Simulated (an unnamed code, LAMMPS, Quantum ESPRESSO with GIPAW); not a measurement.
# 39K and 73Ge NMR of a model of thiogermanate glass, part 2 of 3

LAMMPS, the unnamed code and Quantum ESPRESSO with GIPAW; PBE.

So far. Step 1 (Melt and quench): After the quench: O replaced by S; the volume is scaled by 1.85.

**3. Field gradients**

Nuclei with spin above ½ feel the field gradient, which sets the width and offset of their lines. It is a ground-state property, so one SCF run gives it.

This step: DFT, PBE, plane waves, PAW, scalar-relativistic, field gradients; PAW set soft_1, on the relaxed atoms.

The input, input.yaml:

```yaml
crystal:
  lattice:
    - [8.57477859, 0.71773871, 0.33862057]
    - [0.71773871, 8.82117829, 0.09064307]
    - [0.33862057, 0.09064307, 9.02505686]
  atoms:
    - { symbol: Ge, position: [0.34277893, 0.62398461, 0.41133387] }
    - { symbol: Ge, position: [0.23614402, 0.41398924, 0.16739578] }
[... 19 atom lines left out ...]
    - { symbol: S, position: [0.8234823, 0.41485477, 0.29635614] }
    - { symbol: S, position: [0.24098014, 0.17994288, 0.72219315] }
    - { symbol: S, position: [0.69184454, 0.05732794, 0.15236071] }
    - { symbol: S, position: [0.83590392, 0.46720733, 0.73933566] }
    - { symbol: S, position: [0.80057454, 0.91635315, 0.80486467] }
    - { symbol: S, position: [0.1791157, 0.75884502, 0.61916228] }
  symmetry: { detect: false }
kpoints:
  mp_grid: { grid: [2, 2, 2] }
scf:
  occupations: { method: fixed }
hamiltonian:
  xc: pbe
  pseudopotentials: { kind: paw, frozen_core: stored, paw: { folder: soft_1 } }
output:
  forces: true
  stress: true
  efg: { quadrupole_moments_barn: { Ge: -0.196, K: 0.0603, S: -0.0694 } }
  write_density: true
  write_potential: true
  elf: true
  volumetric_format: npy
```

The run is started by

```console
$ dft run input.yaml --threads 4 --pin off --max-ram 14336MiB --backend cpu --events-out ev --progress --plain --runs-dir out
```

Log:

```text
[... set-up, SCF cycles and energies left out ...]
--- PAW observables at the nuclei: V_zz in 10²¹ V/m², potentials from the cell's mean, atoms counted from 1 ---
  atom   1  Ge V_zz =    -6.242528   η = 0.5971   by run symmetry: not_imposed   C_q = +29.5850 MHz
            electrostatic potential = -4316.600939 V   contact ρ = none
  atom   2  Ge V_zz =    +2.727207   η = 0.3607   by run symmetry: not_imposed   C_q = -12.9249 MHz
            electrostatic potential = -4316.913734 V   contact ρ = none
  atom   3  Ge V_zz =   -12.505984   η = 0.5480   by run symmetry: not_imposed   C_q = +59.2691 MHz
            electrostatic potential = -4317.197909 V   contact ρ = none
  atom   4  Ge V_zz =    -4.902298   η = 0.3116   by run symmetry: not_imposed   C_q = +23.2333 MHz
            electrostatic potential = -4316.571873 V   contact ρ = none
  atom   5  Ge V_zz =    -5.824022   η = 0.6133   by run symmetry: not_imposed   C_q = +27.6015 MHz
            electrostatic potential = -4317.091721 V   contact ρ = none
  atom   6  Ge V_zz =    -4.213883   η = 0.9811   by run symmetry: not_imposed   C_q = +19.9707 MHz
            electrostatic potential = -4316.801137 V   contact ρ = none
  atom   7  Ge V_zz =    -3.271175   η = 0.9317   by run symmetry: not_imposed   C_q = +15.5029 MHz
            electrostatic potential = -4316.589687 V   contact ρ = none
  atom   8  K  V_zz =    -1.541134   η = 0.4483   by run symmetry: not_imposed   C_q = -2.2470 MHz
            electrostatic potential = -2064.451306 V   contact ρ = none
  atom   9  K  V_zz =    +1.592930   η = 0.5740   by run symmetry: not_imposed   C_q = +2.3226 MHz
            electrostatic potential = -2064.358206 V   contact ρ = none
  atom  10  K  V_zz =    +2.566583   η = 0.4752   by run symmetry: not_imposed   C_q = +3.7422 MHz
            electrostatic potential = -2064.517299 V   contact ρ = none
  atom  11  K  V_zz =    -1.862797   η = 0.9968   by run symmetry: not_imposed   C_q = -2.7160 MHz
            electrostatic potential = -2064.325506 V   contact ρ = none
  atom  12  S  V_zz =   -16.840934   η = 0.4955   by run symmetry: not_imposed   C_q = +28.2605 MHz
            electrostatic potential = -1630.770283 V   contact ρ = none
  atom  13  S  V_zz =   -17.649343   η = 0.6659   by run symmetry: not_imposed   C_q = +29.6171 MHz
            electrostatic potential = -1630.459005 V   contact ρ = none
  atom  14  S  V_zz =   -18.342380   η = 0.5512   by run symmetry: not_imposed   C_q = +30.7801 MHz
            electrostatic potential = -1630.405961 V   contact ρ = none
  atom  15  S  V_zz =   -16.121543   η = 0.7517   by run symmetry: not_imposed   C_q = +27.0533 MHz
            electrostatic potential = -1630.641319 V   contact ρ = none
  atom  16  S  V_zz =   -16.350443   η = 0.6754   by run symmetry: not_imposed   C_q = +27.4374 MHz
            electrostatic potential = -1630.760690 V   contact ρ = none
  atom  17  S  V_zz =   +15.793485   η = 0.1476   by run symmetry: not_imposed   C_q = -26.5028 MHz
            electrostatic potential = -1631.916095 V   contact ρ = none
  atom  18  S  V_zz =   -13.654097   η = 0.8176   by run symmetry: not_imposed   C_q = +22.9127 MHz
            electrostatic potential = -1631.320959 V   contact ρ = none
  atom  19  S  V_zz =   -17.225623   η = 0.8940   by run symmetry: not_imposed   C_q = +28.9061 MHz
            electrostatic potential = -1630.533877 V   contact ρ = none
  atom  20  S  V_zz =   -17.271216   η = 0.6754   by run symmetry: not_imposed   C_q = +28.9826 MHz
            electrostatic potential = -1630.795605 V   contact ρ = none
  atom  21  S  V_zz =   -17.979399   η = 0.6954   by run symmetry: not_imposed   C_q = +30.1710 MHz
            electrostatic potential = -1630.677566 V   contact ρ = none
  atom  22  S  V_zz =   -17.920567   η = 0.5067   by run symmetry: not_imposed   C_q = +30.0722 MHz
            electrostatic potential = -1630.397268 V   contact ρ = none
  atom  23  S  V_zz =   +18.028035   η = 0.1396   by run symmetry: not_imposed   C_q = -30.2526 MHz
            electrostatic potential = -1631.931930 V   contact ρ = none
  atom  24  S  V_zz =   -16.797689   η = 0.6082   by run symmetry: not_imposed   C_q = +28.1879 MHz
            electrostatic potential = -1630.435267 V   contact ρ = none
  atom  25  S  V_zz =   +17.157343   η = 0.8874   by run symmetry: not_imposed   C_q = -28.7915 MHz
            electrostatic potential = -1630.867925 V   contact ρ = none
  atom  26  S  V_zz =   +17.955757   η = 0.1065   by run symmetry: not_imposed   C_q = -30.1313 MHz
            electrostatic potential = -1631.948042 V   contact ρ = none
  atom  27  S  V_zz =   +14.833592   η = 0.8739   by run symmetry: not_imposed   C_q = -24.8920 MHz
            electrostatic potential = -1631.233219 V   contact ρ = none
--- Band table (eV; the first three rows and the last of 8) ---
[...]
```

The job ended after 20 s (4 threads of Arm Neoverse V2, shared host; peak memory 2.2 GiB; 79 s of CPU time).

The largest coupling is 59.3 MHz, on Ge3 (Ge[4]).

Valence density in the ac plane at fractional y = 0.160, with atoms of Ge and S within 0.2 Å of it. It is the smooth field of the valence electrons, not physical close to the nuclei.

Ten steps, logarithmic in the rise over the least value, from '_' (0 e/Å³) to '@' (26 e/Å³), each cell a mean:
```
....____________________________________..::::::
..________________________......________........
________________________..::::..________________
______..........________..::::::..______________
____....::----::..________......________________
____..::--------::..____________________________
____..::--::::--::..____________________________
______::--------::..____________________________
______..::::--::..______________________________
__________......____..::::::..____________......
::..______________..::------::..________..::::::
--::______________..::--------::..____....::----
--::..____________..::--::----::........::------
--::..____________..::--------::::--==--::::----
::..______________....::::::::::--##@@**--::::::
__________________....::........--##@@##--......
________............::::........::++**++::..____
______..::::::::::..::..........::::::::..______
____..::--------::..............::::....________
____..::--::::--::....____....::::::....________
____..::--::----::..______....::::::....____..__
..____..::------::..________....::..........::..
..______..::::....____________......__....::::::
::..__________________________________..::::--::
```
Columns run along a (8.6 Å), rows up along c (9.0 Å). Atoms in or near the plane, at fractional coordinates: Ge at (0.75, 0.35), S at (0.24, 0.16), S at (0.52, 0.49), S at (0.24, 0.72).

ELF in the ac plane at fractional y = 0.160, with atoms of Ge and S within 0.2 Å of it. It is the smooth field of the valence electrons, not physical close to the nuclei.

Ten even steps from '_' (0.01) to '@' (0.93), each cell a mean:
```
%%++..______....__________....______..++%%@@@@@@
**--..____....__________--**++--..____--##%%%%%%
--....::--++++++--..__..++##%%**--____..--++**++
....::++**%%%%%%##==____==##%%**--________..::::
__::==##%%%%%%@@@@##::__::++**==..______________
__--**%%##====%%@@%%--____..::..________________
__::**%%##::__**@@##--__________________________
__..++%%@@##++##%%++..__....____________________
..__::##@@@@@@@@**::..==****++::________::--==--
**::__::##%%%%##--..==%%@@@@%%++..____::++%%@@%%
@@##::__::====::..--##@@@@@@@@##--__..--##@@@@@@
@@@@**..________..++%%**::==%%##++::::++##@@@@@@
@@@@%%--________..++%%++__::##%%**====++##%%####
@@@@##::________..++%%%%****%%%%++----==**%%####
%%%%==________..::==**%%##******==::..::++**####
++--..__::----::----==++++==------..::..--==++++
..__..==######++++====----::..::==--::::----::..
____==%%@@@@%%%%**++==----::::==++++====--..____
__..##@@@@##**%%%%**==----==++**####**--..______
__..**@@##..__**%%**==::--++##%%%%%%**::........
::..==%%##::::##%%**--..::++%%@@@@%%++....==****
**::::**@@%%@@@@%%**::__..==%%@@@@%%==..==##%%@@
%%==..--##@@@@@@%%++..____::++####++::--##@@@@@@
%%++..__::++****++--__________..::....==%%@@@@@@
```
Columns run along a (8.6 Å), rows up along c (9.0 Å). Atoms in or near the plane, at fractional coordinates: Ge at (0.75, 0.35), S at (0.24, 0.16), S at (0.52, 0.49), S at (0.24, 0.72).

**4. The SCF step for GIPAW**

gipaw.x reads the ground state of pw.x, so the SCF is repeated there with files that carry the core reconstruction and a tight threshold.

A patched development version of Quantum ESPRESSO. The PAW files were made with ld1.x from the pslibrary 1.0.0 recipes, with GIPAW reconstruction switched on.

The input, scf.in:

```
&control
  calculation = 'scf'
  prefix = 'x'
  outdir = './tmp/'
  pseudo_dir = './'
/
&system
  ibrav = 0
  nat = 27
  ntyp = 3
  ecutwfc = 50
  ecutrho = 300
  nbnd = 115
  nosym = .true.
/
&electrons
  conv_thr = 1.0d-09
  mixing_beta = 0.7
  electron_maxstep = 100
/
ATOMIC_SPECIES
  Ge 72.630 Ge.pbe-dn-kjpaw_psl.1.0.0-gipaw.UPF
  K 39.098 K.pbe-spn-kjpaw_psl.1.0.0-gipaw.UPF
  S 32.060 S.pbe-n-kjpaw_psl.1.0.0-gipaw.UPF
CELL_PARAMETERS angstrom
  8.57477859 0.71773871 0.33862057
  0.71773871 8.82117829 0.09064307
  0.33862057 0.09064307 9.02505686
ATOMIC_POSITIONS crystal
  Ge 0.34277893 0.62398461 0.41133387
  Ge 0.23614402 0.41398924 0.16739578
  Ge 0.06144224 0.33353715 0.84286232
  Ge 0.75451996 0.17928398 0.35404063
  Ge 0.93200040 0.87676969 0.59084169
  Ge 0.76346477 0.54222376 0.51298331
  Ge 0.45424140 0.06133242 0.28333321
  K 0.57194085 0.26512942 0.86373435
  K 0.11226179 0.92185413 0.96137861
  K 0.49006864 0.88709735 0.67097228
  K 0.76217837 0.65834995 0.04663840
  S 0.78937846 0.77910795 0.42393979
  S 0.23712936 0.16045351 0.16377952
  S 0.51713458 0.18256274 0.48563998
  S 0.50574551 0.54424592 0.59483822
  S 0.16236815 0.53146466 0.95341836
  S 0.90725204 0.24723351 0.01415323
  S 0.47783772 0.45571903 0.19507709
  S 0.43335906 0.80680133 0.25401474
  S 0.96993890 0.09772817 0.47231773
  S 0.12989472 0.51174538 0.38601629
  S 0.82348230 0.41485477 0.29635614
  S 0.24098014 0.17994288 0.72219315
  S 0.69184454 0.05732794 0.15236071
  S 0.83590392 0.46720733 0.73933566
  S 0.80057454 0.91635315 0.80486467
  S 0.17911570 0.75884502 0.61916228
K_POINTS automatic
  2 2 2 1 1 1
```

The run is started by

```console
$ mpirun -np 4 pw.x -nk 2 -in scf.in > scf.out
```

Log:

```text
bravais-lattice index     =            0
     lattice parameter (alat)  =      16.2732  a.u.
     unit-cell volume          =    4568.3865 (a.u.)^3
     number of atoms/cell      =           27
     number of atomic types    =            3
     number of electrons       =       230.00
     number of Kohn-Sham states=          115
     kinetic-energy cutoff     =      50.0000  Ry
     charge density cutoff     =     300.0000  Ry
     scf convergence threshold =      1.0E-09
     mixing beta               =       0.7000
     number of iterations used =            8  plain     mixing
     Exchange-correlation= SLA-PW-PBX-PBC
                           (   1   4   3   4   0   0   0)
[...]
Ge               14.00    72.63000     Ge( 1.00)
     K                 9.00    39.09800     K ( 1.00)
     S                 6.00    32.06000     S ( 1.00)

     No symmetry found
[...]
number of k points=     4
[...]
Dense  grid:   400811 G-vectors     FFT dimensions: (  90,  96,  96)

     Smooth grid:   218195 G-vectors     FFT dimensions: (  75,  75,  80)

     Initial potential from superposition of free atoms

     starting charge     229.9188, renormalised to     230.0000
     Starting wfcs are  159 randomized atomic wfcs

     Self-consistent Calculation

     iteration #  1     ecut=    50.00 Ry     beta= 0.70
     Davidson diagonalization with overlap
     ethr =  1.00E-02,  avg # of iterations =  2.0

     Threshold (ethr) on eigenvalues was too large:
     Diagonalizing with lowered threshold

     Davidson diagonalization with overlap
     ethr =  7.03E-04,  avg # of iterations =  2.0

     total energy              =   -3721.75688793 Ry
     estimated scf accuracy    <       1.49307954 Ry

     iteration #  2     ecut=    50.00 Ry     beta= 0.70
     Davidson diagonalization with overlap
     ethr =  6.49E-04,  avg # of iterations = 11.2

     total energy              =   -3721.37062893 Ry
     estimated scf accuracy    <       4.12329053 Ry

     iteration #  3     ecut=    50.00 Ry     beta= 0.70
     Davidson diagonalization with overlap
     ethr =  6.49E-04,  avg # of iterations =  6.2

     total energy              =   -3722.33675800 Ry
     estimated scf accuracy    <       0.73520794 Ry

     iteration #  4     ecut=    50.00 Ry     beta= 0.70
     Davidson diagonalization with overlap
     ethr =  3.20E-04,  avg # of iterations =  3.5

     total energy              =   -3722.41090761 Ry
     estimated scf accuracy    <       0.10436339 Ry

     iteration #  5     ecut=    50.00 Ry     beta= 0.70
     Davidson diagonalization with overlap
     ethr =  4.54E-05,  avg # of iterations =  4.8

     total energy              =   -3722.42306517 Ry
     estimated scf accuracy    <       0.01824065 Ry

     iteration #  6     ecut=    50.00 Ry     beta= 0.70
[...]
total energy              =   -3722.42719346 Ry
     estimated scf accuracy    <       0.00163079 Ry

[...]
total energy              =   -3722.42766110 Ry
[...]
iteration # 13     ecut=    50.00 Ry     beta= 0.70
     Davidson diagonalization with overlap
     ethr =  6.62E-11,  avg # of iterations =  3.0

     total energy              =   -3722.42766111 Ry
     estimated scf accuracy    <       0.00000002 Ry

     iteration # 14     ecut=    50.00 Ry     beta= 0.70
     Davidson diagonalization with overlap
     ethr =  1.02E-11,  avg # of iterations =  6.0

     total energy              =   -3722.42766112 Ry
     estimated scf accuracy    <          2.0E-09 Ry

     iteration # 15     ecut=    50.00 Ry     beta= 0.70
     Davidson diagonalization with overlap
     ethr =  8.62E-13,  avg # of iterations =  4.0

     End of self-consistent calculation
     [one-electron energies left out]

!    total energy              =   -3722.42766112 Ry
     total all-electron energy =    -46978.196985 Ry
     estimated scf accuracy    <          8.6E-10 Ry

     The total energy is the sum of the following terms:
     one-electron contribution =   -1465.71849175 Ry
     hartree contribution      =     853.93678616 Ry
     xc contribution           =    -401.29916714 Ry
     ewald contribution        =    -932.17146078 Ry
     one-center paw contrib.   =   -1777.17532760 Ry

     convergence has been achieved in  15 iterations
[...]
JOB DONE.
```

[end of part 2 of 3]

[Banner, clock, file and message-heading lines were taken out of the pw.x and gipaw.x logs.]

[Logs are printed without paths, hosts, clocks, repeated set-up lines and the standing remarks that a program may print on its own settings, such as how far it seeks lower states.]

[Hosts, paths, dates, database ids (printed as entryN), source tags and the programs' standing remarks are cut or masked in the printed files.]

[Where a shifted k mesh is named, it is that of the shielding runs; field gradients and relaxations by the unnamed code can have run on the unshifted mesh.]

[This study's Quantum ESPRESSO runs used a patched development version (8.0dev).]
